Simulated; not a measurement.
# ScAlN2 (wurtzite [0001] superlattice) (P3m1): band gap by G0W0 on PBEsol

Aim: the quasiparticle gap of ScAlN2 (wurtzite [0001] superlattice) (P3m1), starting from PBEsol.

Method: PBEsol, then G0W0 on it, plane waves, PAW.

The structure was built from a prototype and need not be the compound's stable phase.

## 1. The starting structure

Symmetry: P3m1, No. 156, trigonal system. Conventional cell: a = 3.302 Å, b = 3.302 Å, c = 5.281 Å, α = 90.00°, β = 90.00°, γ = 120.00°. Al has 4 N at 1.88 to 2.03 Å nearest. Nearest to N lie 1 Al at 1.88 Å and 3 Sc at 2.00 Å. Sc has 4 N at 2.00 to 2.10 Å nearest. Nearest to N lie 3 Al at 2.03 Å and 1 Sc at 2.10 Å. It derives from AlN. Farther neighbours and most contacts between anions are not listed.

The start is a generated structure, not a measured one.

The logs state that the PAW files were generated under PBE.

## 2. Relaxation

The structure is relaxed first.

This step: DFT, PBEsol, plane waves, PAW; PAW set soft_1.

Input file input.yaml:

```yaml
crystal:
  lattice:
    - [3.3015, 0.0, 0.0]
    - [-1.65075, 2.8591828706, 0.0]
    - [0.0, 0.0, 5.2805]
  atoms:
    - { symbol: Al, position: [0.3333333333, 0.6666666667, 0.064988164] }
    - { symbol: "N", position: [0.3333333333, 0.6666666667, 0.4206054351] }
    - { symbol: Sc, position: [0.6666666667, 0.3333333333, 0.5366291071] }
    - { symbol: "N", position: [0.6666666667, 0.3333333333, 0.935011836] }
kpoints:
  mp_grid: { grid: [9, 9, 4] }
hamiltonian:
  xc: pbesol
  pseudopotentials: { kind: paw, paw: { folder: soft_1 }, xc_functional: pbe }
scf:
  occupations: { method: fermi_dirac, width: 0.02 }
relax:
  f_tol: 0.015
  max_steps: 100
  cell: {}
output:
  write_density: true
  write_potential: true
  elf: true
  volumetric_format: npy
```

Started as:

```console
$ dft run input.yaml --threads 8 --pin off --max-ram 17510MiB --backend cpu --events-out ev --progress --plain --runs-dir out
```

Numbers of over 12 decimals in the logs are rounded to 6 here.

Output:

```text
Engine: dft, aarch64-unknown-linux-gnu
Pseudopotentials: kind: paw
Pseudopotential: Al, paw, valence charge 3, recommended cutoff 420 eV (normal), soft_1/Al.paw
Pseudopotential: N, paw, valence charge 5, recommended cutoff 420 eV (normal), soft_1/N.paw
Pseudopotential: Sc, paw, valence charge 11, recommended cutoff 420 eV (normal), soft_1/Sc.paw
Functional definition: PBEsol
  exchange = pbesol_x
  correlation = pbesol_c
Crystal: 4 atoms, lattice volume = 49.846 Å³
Basis set: ecut = 420 eV, 989 PW (Γ), exchange–correlation on 48×48×72 points (8 copies of the dense FFT grid, shifted against one another)
Bands: 16, of which v1, the nominal top of the filled ones, is band 12 counted from 1 (11 counted from 0)
Symmetry: 6 space group operations
Space group: P3m1 (ITA 156), of the structure as read, at distance tolerance 3.7e-5 Å
k-points: 43 of 324 (time reversal used)
Non-local potential: Al, projectors of the file, l = 0: 2, l = 1: 2, l = 2: 1
Non-local potential: N, projectors of the file, l = 0: 2, l = 1: 2, l = 2: 1
Non-local potential: Sc, projectors of the file, l = 0: 3, l = 1: 2, l = 2: 3, l = 3: 1
PAW form: soft (Blöchl's): semilocal exchange-correlation on the pseudo side does not see the compensation charge
PAW frozen core: Al, regenerated for the run's functional, and the local potential with it (the file was generated under x = pbe(κ = 0.804, μ = 0.219515), c = pbe(β = 0.066725))
PAW frozen core: N, regenerated for the run's functional, and the local potential with it (the file was generated under x = pbe(κ = 0.804, μ = 0.219515), c = pbe(β = 0.066725))
PAW frozen core: Sc, regenerated for the run's functional, and the local potential with it (the file was generated under x = pbe(κ = 0.804, μ = 0.219515), c = pbe(β = 0.066725))
PAW one-centre angular grid: Al, 110 points (default); XC on 64 Gauss nodes
PAW one-centre angular grid: N, 110 points (default); XC on 64 Gauss nodes
PAW one-centre angular grid: Sc, 590 points (default); XC on 64 Gauss nodes
Initial density: superposition of atomic densities (chi_scale 0.1, normalization cell, long waves kept (reshape's long-wave potential 0.06 eV rms))
Initial wavefunctions: pseudopotential atomic-orbital guess
Functional: x = pbesol(κ = 0.804, μ = 0.123457), c = pbesol(β = 0.046)
SCF iter   1: F=—  HF=-3401.062464 eV  |F-HF|=—  |Δ(HF+E_count)|=         —  Δρ=9.59e-2  dr2=7.36e0  ethr=3.10e-3  ⟨swp⟩=5.5  Hψ=2998  notcnv=0
preconditioner: auto → none  [insulator: Δε(μ)=1.978 eV  Ē_g=9.407 eV  σ=0.020 eV  W_gap=1.00  n_scr=10 (ndim 8)  ℏωp=21.0 eV  f_vac=0.000  D(μ)=0.00/eV (n_scr^D=0)  ε∞_Penn≈6.0]
SCF iter   2: F=—  HF=-3398.907476 eV  |F-HF|=—  |Δ(HF+E_count)|=    2.15e0  Δρ=3.88e-2  dr2=5.76e-1  ethr=3.10e-3  ⟨swp⟩=4.0  Hψ=2090  notcnv=0
SCF iter   3: F=—  HF=-3398.788754 eV  |F-HF|=—  |Δ(HF+E_count)|=   1.19e-1  Δρ=1.52e-2  dr2=9.27e-2  ethr=2.40e-3  ⟨swp⟩=2.0  Hψ=1239  notcnv=0
SCF iter   4: F=—  HF=-3398.776496 eV  |F-HF|=—  |Δ(HF+E_count)|=   1.23e-2  Δρ=5.77e-3  dr2=2.20e-2  ethr=3.86e-4  ⟨swp⟩=2.3  Hψ=1179  notcnv=0
SCF iter   5: F=—  HF=-3398.772633 eV  |F-HF|=—  |Δ(HF+E_count)|=   3.86e-3  Δρ=1.19e-3  dr2=4.57e-4  ethr=9.15e-5  ⟨swp⟩=2.2  Hψ=1136  notcnv=0
SCF iter   6: F=—  HF=-3398.772678 eV  |F-HF|=—  |Δ(HF+E_count)|=   4.46e-5  Δρ=2.24e-4  dr2=2.10e-5  ethr=1.91e-6  ⟨swp⟩=2.3  Hψ=959  notcnv=0
SCF iter   7: F=—  HF=-3398.772667 eV  |F-HF|=—  |Δ(HF+E_count)|=   1.11e-5  Δρ=4.77e-5  dr2=5.27e-7  ethr=8.77e-8  ⟨swp⟩=2.1  Hψ=1115  notcnv=0
SCF iter   8: F=-3398.772667 eV  HF=-3398.772667 eV  |F-HF|=1.28e-8  |Δ(HF+E_count)|=   3.14e-7  Δρ=8.99e-6  dr2=1.76e-8  ethr=4.17e-10  ⟨swp⟩=7.9  Hψ=3894  notcnv=0
SCF 1 converged in 8 iterations: F = -3398.772667 eV  dr2 = 1.76e-8
  greatest PAW one-centre occupation: 0.998 electrons in one spin orbital (limit 2), on the Sc atom at site 2 (counted from 0), in its partial waves of l = 0
relax step   1: F+E_penalty+E_count = -3398.77266729 eV  Δ(F+E_penalty+E_count) = +0.000e0 eV  max|allowed force component| = 1.620e0 eV/Å  Δτ_max = 0.0000 Å  P = -0.603 GPa  Ω = 49.846 Å³  (8 SCF iters, dr2 threshold 1.00e-7 eV, accepted)
[... from here on, the SCF cycles and remarks between the steps are left out ...]
relax step   2: F+E_penalty+E_count = -3398.92778573 eV  Δ(F+E_penalty+E_count) = -1.551e-1 eV  max|allowed force component| = 4.943e-1 eV/Å  Δτ_max = 0.0785 Å  P = -2.056 GPa  Ω = 49.650 Å³  energy of the carried Pulay correction = +2.624e-4 eV  (6 SCF iters, dr2 threshold 4.00e-7 eV, accepted)
relax step   3: F+E_penalty+E_count = -3398.93792719 eV  Δ(F+E_penalty+E_count) = -1.014e-2 eV  max|allowed force component| = 3.289e-1 eV/Å  Δτ_max = 0.0077 Å  P = -1.044 GPa  Ω = 49.329 Å³  energy of the carried Pulay correction = +6.951e-4 eV  (6 SCF iters, dr2 threshold 4.00e-7 eV, accepted)
relax step   4: F+E_penalty+E_count = -3398.94620478 eV  Δ(F+E_penalty+E_count) = -8.278e-3 eV  max|allowed force component| = 2.701e-2 eV/Å  Δτ_max = 0.0207 Å  P = -0.196 GPa  Ω = 49.033 Å³  energy of the carried Pulay correction = +1.096e-3 eV  (6 SCF iters, dr2 threshold 4.00e-7 eV, accepted)
relax step   5: F+E_penalty+E_count = -3398.94666060 eV  Δ(F+E_penalty+E_count) = -4.558e-4 eV  max|allowed force component| = 8.525e-3 eV/Å  Δτ_max = 0.0027 Å  P = +0.077 GPa  Ω = 48.940 Å³  energy of the carried Pulay correction = +1.223e-3 eV  (6 SCF iters, dr2 threshold 4.00e-7 eV, accepted)
relax step   6: F+E_penalty+E_count = -3398.94680964 eV  Δ(F+E_penalty+E_count) = -1.490e-4 eV  max|allowed force component| = 1.146e-2 eV/Å  Δτ_max = 0.0048 Å  P = -0.002 GPa  Ω = 48.938 Å³  energy of the carried Pulay correction = +1.225e-3 eV  (6 SCF iters, dr2 threshold 7.05e-8 eV, accepted)
relax step   7: F+E_penalty+E_count = -3398.94611752 eV  Δ(F+E_penalty+E_count) = +6.921e-4 eV  max|allowed force component| = 1.150e-2 eV/Å  Δτ_max = 0.0000 Å  P = -0.034 GPa  Ω = 48.938 Å³  stress off target by 7.43e-2 GPa  SCF on the basis re-selected at this cell (its energy is not comparable with the rows above)  (6 SCF iters)
relax step   8: F+E_penalty+E_count = -3398.94616643 eV  Δ(F+E_penalty+E_count) = -4.891e-5 eV  max|allowed force component| = 8.147e-4 eV/Å  Δτ_max = 0.0013 Å  P = +0.003 GPa  Ω = 48.918 Å³  energy of the carried Pulay correction = +2.900e-5 eV  (6 SCF iters, accepted)
relax step   9: F+E_penalty+E_count = -3398.94615483 eV  Δ(F+E_penalty+E_count) = +1.160e-5 eV  max|allowed force component| = 8.379e-4 eV/Å  Δτ_max = 0.0000 Å  P = +0.002 GPa  Ω = 48.918 Å³  stress off target by 4.76e-3 GPa  SCF on the basis re-selected at this cell (its energy is not comparable with the rows above)  (6 SCF iters)
basis re-selected at this cell: Δ(F+E_penalty+E_count) = +1.160e-5 eV, ΔP = -0.001 GPa vs the last step (what re-selecting the basis moved, of the pressure what is left beyond the Pulay correction that the steps carried, after the strain that the cell walked since its last selection, with what the two solves' SCF thresholds leave and, on support functions, any second-order correction that the steps lacked; it is no m [...]
SCF converged after 6 iterations
Free energy (F): -3398.946155 eV
Harris-Foulkes:  -3398.946155 eV  (|F-HF|=9.09e-13)
Internal energy: -3398.946155 eV  (E = F + TS)
E sigma→0 (E₀):  -3398.946155 eV
Fermi energy:    9.333215 eV
--- Per-component energies (eV) ---
  E_band       = -130.010801
  E_kinetic    = 493.416602
  E_local      = -1366.393310  (includes V_loc(G=0)·N_el)
  E_nonlocal   = 220.851868
  E_hartree    = 512.355778
  E_xc         = -243.045431
  E_vxc        = -288.048578  (∫ρ·V_xc dr)
  E_paw        = -1669.045744  (= ΣΔE_a)
  E_vpaw       = -214.550766  (= ΣTr[D̂ρ^β])
  E_aug_tail   = 0.001833  (compensation charges beyond the density's cutoff)
  E_ewald      = -1347.292114
  E_core_change = 0.204362  (= ΣΔE_core)
  E_smearing   = -0.000000  (= −TS)
  E_closure    = -0.000000  (closes the sum)
  Σ components = -3398.946155   (vs F -3398.946155, Δ=0.00e0)
--- Forces (eV/Å), atoms counted from 1 ---
  atom   1  Al     0.00000000     0.00000000    -0.00083666
  atom   2  N      0.00000000     0.00000000     0.00018743
  atom   3  Sc     0.00000000    -0.00000000     0.00024259
  atom   4  N      0.00000000    -0.00000000     0.00041173
  max |Σ_I F_I| component: 5.09e-6 eV/Å
--- Stress (GPa, compression-positive) ---
        0.004763       0.000000      -0.000000
        0.000000       0.004763      -0.000000
       -0.000000      -0.000000      -0.003791
  P = ⅓ Tr σ = 0.0019 GPa (0.019 kbar)
--- Band table (eV; the first three rows and the last of 43) ---
  k-point 0: bands = [... 8 lower, 6.2078, 7.0694, 7.0694, 7.5093, 10.9585, 12.8207, 12.8207, 14.5235]
  k-point 1: bands = [... 8 lower, 6.1769, 6.8771, 7.0695, 7.0695, 11.6612, 13.0061, 13.0061, 14.7170]
  k-point 2: bands = [... 8 lower, 6.1460, 6.2974, 7.0701, 7.0701, 12.5924, 13.2023, 13.2023, 13.9338]
  k-point 42: bands = [... 8 lower, 5.5612, 6.5604, 6.9861, 7.6979, 10.9558, 12.4466, 13.5188, 14.7816]
--- Relaxed structure (7 steps of the walk, 7 accepted, 2 SCFs on fresh bases) ---
  F+E_penalty+E_count = -3398.94615483 eV   max|allowed force component| = 8.379e-4 eV/Å   (the final SCF, on the basis selected at the relaxed cell)
  cell:  # Å, volume = 48.9178 Å³
    - [3.327852, 1.950427226431726e-18, 0]
    - [-1.663926, 2.882004, 0]
    - [0, 0, 5.100447]
  atoms:
    - { symbol: Al, position: [0.333333, 0.666667, 0.048421] }
    - { symbol: N, position: [0.333333, 0.666667, 0.417453] }
    - { symbol: Sc, position: [0.666667, 0.333333, 0.535382] }
    - { symbol: N, position: [0.666667, 0.333333, 0.955979] }
```

Run time: 9.2 s. Hardware: 8 threads of Arm Neoverse N1, shared host; peak memory 0.45 GiB.

Step by step:

```csv
step,energy less that of the first step (eV),largest force component (eV/Å),pressure (GPa),volume (Å³)
1,0.0000,1.6202,-0.60,49.85
2,-0.1551,0.4943,-2.06,49.65
3,-0.1653,0.3289,-1.04,49.33
4,-0.1735,0.0270,-0.20,49.03
5,-0.1740,0.0085,0.08,48.94
6,-0.1741,0.0115,0.00,48.94
7*,-0.1735,0.0115,-0.03,48.94
8,-0.1735,0.0008,0.00,48.92
9*,-0.1735,0.0008,0.00,48.92
```

Relaxation steps marked * repeat the geometry before them on a plane-wave basis chosen anew for their cell, so energy and pressure can jump there.

Forces are held to the 6 operations that the run works with; a distortion that breaks them can't arise in this run.

| conventional cell, symmetrised | before | after | change |
| --- | --- | --- | --- |
| a (Å) | 3.302 | 3.328 | +0.8 % |
| b (Å) | 3.302 | 3.328 | +0.8 % |
| c (Å) | 5.281 | 5.100 | -3.4 % |
| volume (Å³/atom) | 12.46 | 12.23 | -1.9 % |

The atoms that moved most (Å, as changes of fractional coordinates times the final cell):

```csv
atom,dx,dy,dz,length
N4,0.000,0.000,0.107,0.107
Al1,0.000,0.000,-0.084,0.084
N2,0.000,0.000,-0.016,0.016
Sc3,0.000,0.000,-0.006,0.006
```

Final coordinates:

```xyz
4
Lattice="3.3279 0.0000 0.0000 -1.6639 2.8820 0.0000 0.0000 0.0000 5.1004" Properties=species:S:1:pos:R:3 pbc="T T T"
Al    0.0000    1.9213    0.2470
N     0.0000    1.9213    2.1292
Sc    1.6639    0.9607    2.7307
N     1.6639    0.9607    4.8759
```

## 3. The PBEsol band structure

Levels along a band path and on the mesh show where this functional puts the band edges.

Input file input.yaml:

```yaml
crystal:
  lattice:
    - [3.32785183, 0.0, 0.0]
    - [-1.663925915, 2.8820042248, 0.0]
    - [0.0, 0.0, 5.1004472896]
  atoms:
    - { symbol: Al, position: [0.3333333333, 0.6666666667, 0.0484213202] }
    - { symbol: "N", position: [0.3333333333, 0.6666666667, 0.4174526735] }
    - { symbol: Sc, position: [0.6666666667, 0.3333333333, 0.5353816109] }
    - { symbol: "N", position: [0.6666666667, 0.3333333333, 0.9559789376] }
kpoints:
  mp_grid: { grid: [12, 12, 4] }
  band_path:
    path:
      - [[0.0, 0.0, 0.0], [0.5, 0.0, 0.0], [0.33333333, 0.33333333, 0.0], [0.0, 0.0, 0.0], [0.0, 0.0, 0.5], [0.5, 0.0, 0.5], [0.33333333, 0.33333333, 0.5], [0.0, 0.0, 0.5]]
      - [[0.5, 0.0, 0.5], [0.5, 0.0, 0.0]]
      - [[0.33333333, 0.33333333, 0.5], [0.33333333, 0.33333333, 0.0]]
    npoints: 10
hamiltonian:
  xc: pbesol
  pseudopotentials: { kind: paw, paw: { folder: soft_1 }, xc_functional: pbe }
scf:
  occupations: { method: fermi_dirac, width: 0.02 }
  n_extra_bands: 5
output:
  eigenvalues: true
  forces: true
  stress: true
  write_density: true
  write_potential: true
  elf: true
  volumetric_format: npy
```

Output:

```text
[...]
Crystal: 4 atoms, lattice volume = 48.918 Å³
Basis set: ecut = 420 eV, 953 PW (Γ), exchange–correlation on 48×48×72 points (8 copies of the dense FFT grid, shifted against one another)
Bands: 17, of which v1, the nominal top of the filled ones, is band 12 counted from 1 (11 counted from 0)
Symmetry: 6 space group operations
[...]
k-points: 69 of 576 (time reversal used)
[...]
SCF iter   1: F=—  HF=-3401.146936 eV  |F-HF|=—  |Δ(HF+E_count)|=         —  Δρ=9.56e-2  dr2=6.89e0  ethr=3.10e-3  ⟨swp⟩=5.9  Hψ=5229  notcnv=0
[...]
SCF iter   8: F=-3398.946160 eV  HF=-3398.946160 eV  |F-HF|=1.20e-9  |Δ(HF+E_count)|=   1.41e-7  Δρ=4.16e-6  dr2=4.65e-9  ethr=4.17e-10  ⟨swp⟩=12.8  Hψ=8111  notcnv=0
SCF 1 converged in 8 iterations: F = -3398.946160 eV  dr2 = 4.65e-9
[...]
NSCF: frozen V_eff on 93 k-points
SCF converged after 8 iterations
Free energy (F): -3398.946160 eV
[...]
Internal energy: -3398.946160 eV  (E = F + TS)
E sigma→0 (E₀):  -3398.946160 eV
Fermi energy:    9.337880 eV
[...]
--- Forces (eV/Å), atoms counted from 1 ---
  atom   1  Al     0.00000000     0.00000000    -0.00083987
  atom   2  N      0.00000000     0.00000000     0.00023035
  atom   3  Sc    -0.00000000    -0.00000000     0.00024170
  atom   4  N      0.00000000    -0.00000000     0.00039387
  max |Σ_I F_I| component: 2.61e-5 eV/Å
--- Stress (GPa, compression-positive) ---
        0.004811       0.000000       0.000000
        0.000000       0.004811      -0.000000
        0.000000      -0.000000      -0.003393
  P = ⅓ Tr σ = 0.0021 GPa (0.021 kbar)
--- Band table (eV; the first three rows and the last of 69) ---
  k-point 0: bands = [... 8 lower, 6.2078, 7.0694, 7.0694, 7.5093, 10.9585, 12.8207, 12.8207, 14.5234, ... 1 higher]
  k-point 1: bands = [... 8 lower, 6.1769, 6.8771, 7.0695, 7.0695, 11.6612, 13.0061, 13.0061, 14.7169, ... 1 higher]
  k-point 2: bands = [... 8 lower, 6.1460, 6.2974, 7.0701, 7.0701, 12.5924, 13.2022, 13.2022, 13.9337, ... 1 higher]
  k-point 68: bands = [... 8 lower, 5.5612, 6.5604, 6.9862, 7.6979, 10.9557, 12.4466, 13.5188, 14.7816, ... 1 higher]
```

Wall time 3.2 s (8 threads); peak memory 0.46 GiB; 18 s of CPU time.

Reading the cycles: dr2 is the Hartree energy of the density residual (eV), the measure of convergence; HF is the Harris–Foulkes estimate of the energy, which meets the free energy F at convergence.

This step gave:

- pressure: 0.002076 GPa
- filled bands: 12
- gap: 3.258 eV
- valence top at: H
- conduction bottom at: H
- least direct gap: 3.258 eV

Over mesh and path the gap is 3.258 eV, direct, at k = (0.333, 0.333, 0.500).

The electronic bands at the labelled points (eV, zero at the top of the highest nominally filled band):

```csv
point,band 9,band 10,band 11,band 12,band 13,band 14,band 15,band 16
Γ,-1.49,-0.63,-0.63,-0.19,3.26,5.12,5.12,6.83
halfway,-1.84,-1.30,-0.76,-0.19,4.19,5.03,5.34,6.12
M,-1.85,-1.52,-0.45,-0.20,3.76,4.89,5.60,5.75
halfway,-2.30,-1.63,-0.75,-0.13,3.73,4.81,5.46,5.72
K,-2.09,-1.32,-1.30,-0.01,3.28,5.26,5.29,5.44
halfway,-2.11,-1.32,-0.89,-0.19,4.36,4.60,5.85,6.12
Γ,-1.49,-0.63,-0.63,-0.19,3.26,5.12,5.12,6.83
halfway,-1.52,-0.82,-0.63,-0.63,3.96,5.31,5.31,7.02
A,-1.55,-1.40,-0.63,-0.63,4.89,5.50,5.50,6.24
halfway,-1.51,-1.44,-0.59,-0.51,4.50,5.43,5.45,6.89
L,-1.78,-1.63,-0.24,-0.15,3.87,4.87,5.63,5.90
halfway,-2.37,-1.36,-0.42,-0.06,3.70,4.83,5.80,6.09
H,-2.14,-1.14,-0.71,0.00,3.26,4.75,5.82,7.08
halfway,-1.99,-1.17,-0.83,-0.29,4.65,4.97,5.73,6.77
A,-1.55,-1.40,-0.63,-0.63,4.89,5.50,5.50,6.24
jump to L,-1.78,-1.63,-0.24,-0.15,3.87,4.87,5.63,5.90
halfway,-1.95,-1.66,-0.29,-0.22,3.73,4.97,5.74,6.09
M,-1.85,-1.52,-0.45,-0.20,3.76,4.89,5.60,5.75
jump to H,-2.14,-1.14,-0.71,0.00,3.26,4.75,5.82,7.08
halfway,-1.75,-1.35,-1.23,0.00,3.27,5.12,5.51,6.16
K,-2.09,-1.32,-1.30,-0.01,3.28,5.26,5.29,5.44
```

Valence density in the ca plane at fractional y = 0.333, with atoms of Sc and N within 0.2 Å of it. It is the smooth field of the valence electrons, not physical close to the nuclei.

Ten even steps from '0' (0.1 e/Å³) to '9' (8.1 e/Å³), each cell a mean:
```
00000001000000
20000026410012
31000159830134
31000048620023
10000013200011
00000000000000
00000000000000
00000000000000
00000000000000
```
Columns run along c (5.1 Å), rows up along a (3.3 Å). Atoms in or near the plane, at fractional coordinates: Sc at (0.54, 0.67), N at (0.96, 0.67).

ELF in the ca plane at fractional y = 0.333, with atoms of Sc and N within 0.2 Å of it. It is the smooth field of the valence electrons, not physical close to the nuclei.

Values, 9 rows by 14 columns, each cell a mean:
```
0.80 0.66 0.32 0.13 0.13 0.13 0.23 0.40 0.39 0.15 0.14 0.53 0.74 0.80
0.76 0.78 0.50 0.14 0.05 0.27 0.59 0.55 0.64 0.47 0.23 0.67 0.79 0.66
0.51 0.79 0.59 0.18 0.08 0.53 0.66 0.17 0.36 0.56 0.31 0.72 0.69 0.19
0.65 0.79 0.56 0.16 0.06 0.41 0.65 0.36 0.51 0.53 0.27 0.70 0.75 0.43
0.81 0.73 0.40 0.13 0.08 0.16 0.41 0.56 0.58 0.31 0.18 0.61 0.79 0.79
0.71 0.53 0.24 0.18 0.28 0.31 0.26 0.24 0.18 0.07 0.11 0.41 0.63 0.71
0.34 0.23 0.17 0.31 0.53 0.65 0.62 0.47 0.27 0.11 0.08 0.18 0.29 0.36
0.20 0.14 0.16 0.35 0.59 0.71 0.73 0.63 0.39 0.15 0.08 0.13 0.19 0.22
0.56 0.38 0.19 0.23 0.43 0.51 0.42 0.25 0.12 0.06 0.09 0.28 0.47 0.57
```
Columns run along c (5.1 Å), rows up along a (3.3 Å). Atoms in or near the plane, at fractional coordinates: Sc at (0.54, 0.67), N at (0.96, 0.67).

(Part 1 of 2 ends here.)

[Paths, hosts, dates, memory and timing lines, banners, echoed tables and standing remarks are left out of the program output.]

[Logs are printed without paths, hosts, clocks, repeated set-up lines and the standing remarks that a program may print on its own settings, such as how far it seeks lower states.]

[Runs of the session that timed out or met a known fault of the program may be left out.]

[Cells called generated may have been cut or substituted from an entry of the Crystallography Open Database or the Materials Project.]

[Hosts, paths, dates, database ids (printed as entryN), source tags and the programs' standing remarks are cut or masked in the printed files.]

[Where an RPA ε∞ is given, it is that of the G0W0 mesh and is not shown converged in it. Names of k-points follow the symmetry that the program found, which can be lower than the space group named. Band edges on a path are those of the sampled points; other points can move an edge, and change direct to indirect where valleys lie close.]

[Hybrid gaps are those of their k-mesh and are not shown converged in it.]
